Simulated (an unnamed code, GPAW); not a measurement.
# BN in line between two Pb chains: current against bias, fitted and tested on a withheld row

System: BN in line between two Pb chains, 12 Pb, 1 B and 1 N in the cell. Cell as run: a = 9.000, b = 9.000, c = 37.425 Å, angles 90.0, 90.0, 90.0°, 14 atoms.

Method: unnamed-code plane waves; relaxation of the junction with the lead ends held; PAW set soft_1; GPAW LCAO, PAW setups; Landauer transmission from Green's functions with principal layers (ASE), zero bias (GPAW 26.7.0). Settings shared by all rows: DZP basis, PBE, grid spacing 0.18 Å, smearing width 0.1 eV, energies (-2, 2, 0.025) eV, broadening 0.0001 eV, 1×1×2 SCF mesh, 13 k-points along the leads, period 8.7 Å, temperature 300 K. Spin-orbit coupling is left out, which matters for the heavy atoms here. The currents use the zero-bias T(E) throughout, which holds only while the bias is small against the distance to the nearest feature.

Current through one cell, from the zero-bias transmission. not self-consistent under bias; the bias window is split evenly.

The table, with one value held back:

| bias (V) | current (μA) |
| --- | --- |
| 0.1 | 5.35 |
| 0.2 | 10.70 |
| 0.5 | 26.85 |
| 1 | 54.50 |
| 1.5 | ? |
| 2 | 86.81 |

Q: What current should the row at bias = 1.5 V hold? Fit a suitable law to the other rows.

**Law.** With a transmission fixed at zero bias and a window split evenly, the current is odd in the bias: the first term is the conductance and the next ones follow the change of the transmission across the window. In symbols, I = c1 V + c3 V³ + c5 V⁵, with current in μA.

**Fit.** Least squares on 5 rows gives c1 = 53.2008, c3 = 2.5432 and c5 = -1.248.

```
bias (V)  computed     fit  computed − fit
     0.1      5.35   5.323           0.027
     0.2     10.70  10.660           0.040
     0.5     26.85  26.879          -0.029
       1     54.50  54.496           0.004
       2     86.81  86.811          -0.001
```

In this fit the linear term is a conductance of 0.687 G₀ (G₀ = 77.48 μS).

**Prediction.** At bias = 1.5 V the law predicts 78.907 μA. The computed value is 75.75 μA, 3.157 below the prediction (4.0 % of it). The row lies between fitted rows, so this is an interpolation. The miss is 120 times the rms residual of the fit, 0.025.

So the prediction fails: the law follows the fitted rows but not this one.

The run (GPAW, transmission, PBE, LCAO, BPb12N, 14 atoms, k-mesh 1×1×2, basis dzp, transverse mesh 1×1) took 2.7 min on 1 thread of Intel Xeon Platinum 8375C at 2.90GHz (Ice Lake), shared host.

[Logs are printed without paths, hosts, clocks, repeated set-up lines and the standing remarks that a program may print on its own settings, such as how far it seeks lower states.]

[Hosts, paths, dates, database ids (printed as entryN), source tags and the programs' standing remarks are cut or masked in the printed files.]
